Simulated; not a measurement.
# Simulated STM of Re(0001)-(2x1)-Ce surface alloy

Wanted: filled- and empty-state images of Re(0001)-(2x1)-Ce surface alloy.

Main program and level: unnamed code; plane-wave DFT, PBE, built-in PAW, in the first sound run; inputs show where later runs differ.

## (1) Starting point

The cell holds 8 atoms: 7 Re and 1 Ce. Cell: a = 5.520 Å, b = 2.760 Å, c = 24.834 Å, α = 90.0°, β = 90.0°, γ = 60.0°. Vacuum lies along c.

## (2) Relaxation

The structure is relaxed first, because levels and dipoles at a surface follow the positions of the outer atoms.

input.yaml

```yaml
crystal:
  lattice:
    - [5.52, 0.0, 0.0]
    - [1.38, 2.3902301144, 0.0]
    - [0.0, 0.0, 24.8341]
  atoms:
    - { symbol: Re, position: [0.33333333, 0.66666667, 0.3422713124] }
    - { symbol: Re, position: [0.83333333, 0.66666667, 0.3422713124] }
    - { symbol: Re, position: [0.0, 0.0, 0.4320148505] }
    - { symbol: Re, position: [0.5, 0.0, 0.4320148505] }
    - { symbol: Re, position: [0.33333333, 0.66666667, 0.5217583887] }
    - { symbol: Re, position: [0.83333333, 0.66666667, 0.5217583887] }
    - { symbol: Re, position: [0.0, 0.0, 0.6115019268] }
    - { symbol: Ce, position: [0.5, 0.0, 0.6577286876] }
kpoints:
  mp_grid: { grid: [6, 11, 1] }
hamiltonian:
  xc: pbe
scf:
  occupations: { method: fermi_dirac, width: 0.1 }
  convergence: { dr2_threshold: 1.0e-08 }
efield:
  axis: 3
  dipole_correction: true
  ramp_position: 0.97
  ramp_width: 0.06
relax:
  f_tol: 0.015
  max_steps: 90
  constraints: [{ sites: [0, 1, 2, 3] }]
output:
  write_potential: true
  write_density: true
  volumetric_format: npy
```

Command:

```bash
dft run input.yaml --threads 2 --pin off --max-ram 3072MiB --backend cpu --events-out ev --progress --plain --runs-dir out
```

Planned after this: images and spectra; varying the input; the same run with other settings: efield.amplitude = -0.3. Settings of the main run: cutoff 420 eV, 12×24×1 k-mesh, Fermi-Dirac occupations, smearing width 0.05 eV, surface Re(0001)-(2x1)-Ce surface alloy, biases (-0.05, -0.4, -1.2, 0.05, 0.4, 1.2) V, heights (3.5) Å.

Before running: what should come out for the filled states, sample bias -0.4 V, setpoint the mean density at 3.5 Å; and empty states, sample bias +1.2 V, setpoint the mean density at 3.5 Å?

An odd count of 117 valence electrons without spin polarisation leaves states at the Fermi level. The bright spots lie over a point to the side of Re or, by bias and height, over a site between the upper atoms or, by bias and height, over Re in the filled states and over a site between the upper atoms in the empty states, with corrugations from 0.17 to 0.49 Å. Between 3 and 5 Å the density falls as exp(−2κz) with κ from 0.62 to 0.97 Å⁻¹, so the current drops by a factor of 3.5 to 6.9 per ångström.

* work function: 2.70 eV
* filled states, sample bias -0.05 V, setpoint the mean density at 3.5 Å: corrugation 0.33 Å, highest 0.9 Å off the nearest upper atom (Re)
* filled states, sample bias -0.4 V, setpoint the mean density at 3.5 Å: corrugation 0.17 Å, highest 1.1 Å off the nearest upper atom (Re)
* empty states, sample bias +0.05 V, setpoint the mean density at 3.5 Å: corrugation 0.26 Å, highest 1.4 Å off the nearest upper atom (Ce)
* empty states, sample bias +0.4 V, setpoint the mean density at 3.5 Å: corrugation 0.32 Å, highest 1.4 Å off the nearest upper atom (Ce)
* empty states, sample bias +1.2 V, setpoint the mean density at 3.5 Å: corrugation 0.49 Å, highest 1.3 Å off the nearest upper atom (Ce)

Windows of 0.1 eV or less hold few states of the mesh, so their images are sensitive to sampling. The Tersoff-Hamann model takes an s-wave tip and leaves out forces between tip and sample. The in-plane cell was held at the value typed in, not relaxed. The main runs have no spin polarisation; a magnetic state could lie lower and would change these results. Spin-orbit coupling is left out, which matters for the bands of elements this heavy.

Wall times in the study that this comes from, which may hold more runs than are used here (PBE, CeRe7, 8 atoms, cutoff 420 eV), all on 2 threads of AMD EPYC 9R45 (Zen 5), shared host:

| run | k-mesh | wall time |
| --- | --- | --- |
| relaxation of atoms | 6×11×1 | 81 s |
| SCF and DOS | 12×24×1 | 3 min |
| SCF (altered settings) | 3×6×1 | 7.9 s |
| SCF (altered settings) | 12×24×1 | 1.9 min |

[Logs are printed without paths, hosts, clocks, repeated set-up lines and the standing remarks that a program may print on its own settings, such as how far it seeks lower states.]

[Hosts, paths, dates, database ids (printed as entryN), source tags and the programs' standing remarks are cut or masked in the printed files.]
